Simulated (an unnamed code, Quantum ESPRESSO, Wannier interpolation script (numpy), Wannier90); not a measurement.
# 1T CrSeTe monolayer: Hall conductivities by two programs, part 3 of 3

The same cell of 1T CrSeTe monolayer goes through two programs. Which numbers are robust?

unnamed code, and Quantum ESPRESSO with Wannier90; PBE with U = 1.75 eV on Cr, plane waves, spinors with spin–orbit coupling; Wannier interpolation.

So far. Step 7 (Berry-phase sums): On the meshes from coarse to fine the spin Hall component z:xy at 300 K reads 0.230, 0.228 and 0.228 (hbar/e) e²/h. The last step changes it by under 1 %, so at the Fermi energy the sum has settled for this model. Step 8 (Self-consistent run, Quantum ESPRESSO): The run ends ferromagnetic, in the typed pattern.

## (12) Interpolation on dense meshes

Level of this step: Wannier interpolation of PBE+U plane-wave DFT on spinors with spin-orbit coupling, PseudoDojo norm-conserving fully relativistic potentials; rigid bands, intrinsic parts; majority spin along the axis (Wannier interpolation script (numpy)).

The same sums are made on Wannier90's model.

A script takes Wannier90's subspace and gauge as they are, with no iterations of its own, and reads the exact spin matrices. Pairs of states closer than 0.02 eV are damped in the spin and orbital sums (the key broadening serves the optics alone). Meshes are rounded to multiples of the Wannier mesh, and the results are averaged over the point group, which imposes its zeros and equalities. The cell holds 16.1 Å along the normal, vacuum included. Logs give S/cm of that cell; tables and results give the sheet's conductance, and components with a current or field along the normal have no meaning. The axis is that of the majority spin, which the programs print as a positive magnetization.

Contents of berry.in:

```
seed = w
model = wannier90
reduce_mesh = true
fermi_energy = 0.79414
temperature = 300
threads = 4
electrons = 18
moments = -0.000 -0.000 2.986  0.000 -0.000 -0.229  0.000 -0.000 -0.126
meshes = 55 55 1  115 115 1  170 170 1
outer_window = -12.52 20.81
frozen_window = -12.52 3.79
broadening = 0.05
plane = -0.5 -0.5 -0.0  1 0 0  0 1 0
plane_points = 61
node_window = 0.2
node_mesh = 14
```

The run is started by

```bash
python berry.py berry.in
```

The log of the run:

```text
Wannier interpolation of Berry-phase quantities

 bands 94, functions 28, k-points 25 (5 5 1), neighbours 8
 states in the outer window: 80 to 93; frozen: 22 to 23
 subspace: Omega_I = 30.4499 A^2 [...]; least singular value of the projections 2.77e-01; [...]; share on the trial orbitals 0.9275
 total spread 44.2792 A^2
   n      centre (A)                     spread (A^2)
   1    0.0000    0.0000    7.3591     2.0421
   2    0.0000    0.0000    7.2867     2.2386
   3    0.0000    0.0000    8.2171     0.7603
   4    0.0000    0.0000    8.2102     1.3595
   5    0.0000   -0.0061    8.1971     0.7775
   6    0.0000   -0.0235    8.1580     1.0088
[...]
sums are averaged over 6 operations of the point group (3 with time reversal)
 Fermi level of the model for 18 electrons at 300 K: 0.8505 eV (+56 meV from the typed one)
 model ready after 1 s

 anomalous Hall conductivity at the Fermi level (S/cm)
   mesh            T = 0: yz          zx          xy    |  T: yz          zx          xy       seconds   points summed
   55   55    1          0.0         0.0        46.4  |         0.0         0.0        46.8       1.0      3025
  115  115    1          0.0         0.0        46.6  |         0.0         0.0        46.7       0.8      2500
  170  170    1          0.0         0.0        46.1  |         0.0         0.0        46.5       1.7      5250
 mesh 55 55 1: spin Hall z:xy x:yz y:zx      55.8       9.5       5.0; orbital     359.5      -9.3     198.4; Nernst   0.000   0.000   0.003
 mesh 115 115 1: spin Hall z:xy x:yz y:zx      55.4       9.6       5.0; orbital     358.8      -9.3     198.2; Nernst   0.000   0.000   0.009
 mesh 170 170 1: spin Hall z:xy x:yz y:zx      55.4       9.6       5.0; orbital     358.9      -9.3     198.3; Nernst   0.000   0.000   0.003
 largest part removed by the averaging on the shifted mesh 55 55 1 (noise of model and mesh): ahc 0, shc 0, ohc 3

 at the Fermi level, T = 300 K: states below 18.000, density of states 1.100 /eV a cell
 anomalous Nernst conductivity yz zx xy (A/(m K)):     0.000     0.000     0.003
 plasma energies xx yy zz (eV):    2.845    2.845    0.000
 spin moment of the model (muB):    0.000    0.000    2.752
 orbital moment about the atoms (muB):   0.0000   0.0000  -0.0124
 spin Hall conductivity ((hbar/e) S/cm); rows current, columns field
   x        13.6        0.0        0.0
             0.0      -13.6        9.6
             0.0       -5.0        0.0
   y         0.0      -13.6       -9.6
           -13.6        0.0        0.0
             5.0        0.0        0.0
   z         0.0       55.4        0.0
           -55.4        0.0        0.0
             0.0        0.0        0.0
 orbital (atom-centred) Hall conductivity ((hbar/e) S/cm); rows current, columns field
   x        61.6        0.0        0.0
             0.0      -61.6       -9.3
             0.0     -198.3        0.0
   y         0.0      -61.6        9.3
           -61.6        0.0        0.0
           198.3        0.0        0.0
   z         0.0      358.9        0.0
          -358.9        0.0        0.0
             0.0        0.0        0.0
 Berry curvature dipole D_ab:   0.0000   0.0040   0.0000  -0.0040   0.0000   0.0000   0.0000   0.0000   0.0000

[...]
curvature map on 61 x 61 points: largest |Omega| x y z (A^2)        2.5        2.9       10.3

 touching points of neighbouring bands within 0.2 eV: 0 found (0 s; the search isn't exhaustive)
    k (fractional)              lower band  E-EF (eV)  Chern number

 done after 6 s
```

Wall time 6.7 s (4 threads of Intel Xeon Platinum 8375C at 2.90GHz (Ice Lake), shared host); peak memory 0.19 GiB; 19 s of CPU time.

Counting electrons on the dense mesh moves the Fermi energy by +56 meV from the typed one; the mesh and smearing of the self-consistent run and the miss of the model all enter. All sums of the script use the moved value.

The model follows the run's bands within 1.5 eV of the Fermi energy to 17 meV r.m.s. and 61 meV at worst, inside the 50 and 400 meV that were set as limits.

On the meshes from coarse to fine the Hall conductance at 300 K reads 0.194, 0.194 and 0.193 e²/h. The last step changes it by under 1 %, so at the Fermi energy the sum has settled for this model.

On the meshes from coarse to fine the spin Hall component z:xy at 300 K reads 0.232, 0.230 and 0.230 (hbar/e) e²/h. The last step changes it by under 1 %, so at the Fermi energy the sum has settled for this model.

## (13) The two chains compared

Potentials: norm-conserving in the unnamed code, norm-conserving in Quantum ESPRESSO (PseudoDojo in both, but not the same files for Te). Cutoffs 1020 and 1088.5 eV, self-consistent meshes 7×7×1 and 7×7×1, smearing 0.05 and 0.05 eV. U acts on each program's own orbitals.

| quantity | unnamed code | Quantum ESPRESSO |
| --- | --- | --- |
| Hall conductivity, xy (e²/h) | 0.196 | 0.193 |
| Nernst conductivity, xy (nA/K) | 0.013 | 0.004 |
| spin Hall conductivity ((hbar/e) e²/h) | 0.228 | 0.23 |
| miss along the path near the Fermi energy, r.m.s. (eV) | 0.01346 | 0.0171 |

The runs together. Anomalous Hall conductivity against shift of the Fermi energy, zero at the neutral filling:

| shift of the Fermi energy (eV) | unnamed code (e²/h) | Quantum ESPRESSO (e²/h) |
| --- | --- | --- |
| -1.50 | 1.54 | 1.72 |
| -1.35 | -1.80 | -1.71 |
| -1.20 | -1.25 | -1.29 |
| -1.05 | -0.752 | -0.761 |
| -0.95 | -0.382 | -0.332 |
| -0.80 | 0.202 | 0.206 |
| -0.65 | 0.466 | 0.427 |
| -0.50 | 0.278 | 0.265 |
| -0.35 | 0.203 | 0.145 |
| -0.20 | 0.323 | 0.265 |
| -0.05 | 0.198 | 0.195 |
| 0.00 | 0.196 | 0.193 |
| 0.05 | 0.194 | 0.193 |
| 0.20 | 0.19 | 0.195 |
| 0.35 | 0.194 | 0.205 |
| 0.50 | 0.219 | 0.231 |
| 0.65 | 0.273 | 0.277 |
| 0.80 | 0.338 | 0.332 |
| 0.95 | 0.371 | 0.367 |
| 1.05 | 0.301 | 0.313 |
| 1.20 | 0.214 | 0.223 |
| 1.35 | -0.045 | 0.002 |
| 1.50 | -0.296 | -0.293 |

## (14) Size in conductance quanta

The log gives 46.5 S/cm for a cell 16.08 Å high. A sheet's conductance is that value times the height: 46.5 S/cm × 16.08×10⁻⁸ cm = 0.748×10⁻⁵ S. One quantum is e²/h = 3.874×10⁻⁵ S, so the sheet carries 0.193 e²/h, whatever the vacuum.

## (15) Results

- Hall conductivity, xy, the unnamed code: 0.196 e²/h
- Hall conductivity, xy, Quantum ESPRESSO: 0.193 e²/h
- spin Hall conductivity, the unnamed code: 0.228 (hbar/e) e²/h
- spin Hall conductivity, Quantum ESPRESSO: 0.23 (hbar/e) e²/h

The Hall conductivities, 0.196 and 0.193, differ by 1.5 % of the larger. The spin Hall conductivities, 0.228 and 0.23, differ by 0.87 % of the larger. A shift of the Fermi energy by ±0.1 eV moves the largest component of the unnamed-code model between 0.193 and 0.209 e²/h. Over the scan the two curves (xy) lie furthest apart at a shift of -1.45 eV (0.425 against 0.731), which is 17 % of the larger curve's peak. Both models are summed by one script on like meshes, so this tests the states and the Wannier functions, not the sum. The spin operators differ too: projected for the unnamed code, exact for Quantum ESPRESSO. The self-consistent runs give net moments of 2.83 and 2.84 μB a cell. In the results only the spin Hall component with the spin along the moments is given; where spin–orbit splittings are small, it also hangs on the damping of close pairs (0.02 eV here). Only the intrinsic part is computed; wherever there are carriers, scattering adds side-jump and skew parts of either sign. The typed magnetic state was kept; it was not shown to be the lowest, and a real sample may order otherwise.

[Logs and program files are shortened in this print: banners, set-up blocks, solver, clock and traceback lines can be left out without a mark of their own.]

[Logs are printed without paths, hosts, clocks, repeated set-up lines and the standing remarks that a program may print on its own settings, such as how far it seeks lower states.]

[Hosts, paths, dates, database ids (printed as entryN), source tags and the programs' standing remarks are cut or masked in the printed files.]

[Where a cell is said to come from a database of computed structures, the database is the Materials Project.]

[Lattice constants of own cells that a recipe calls measured were typed without a cited source.]

[This study's Quantum ESPRESSO runs used version 7.5.]
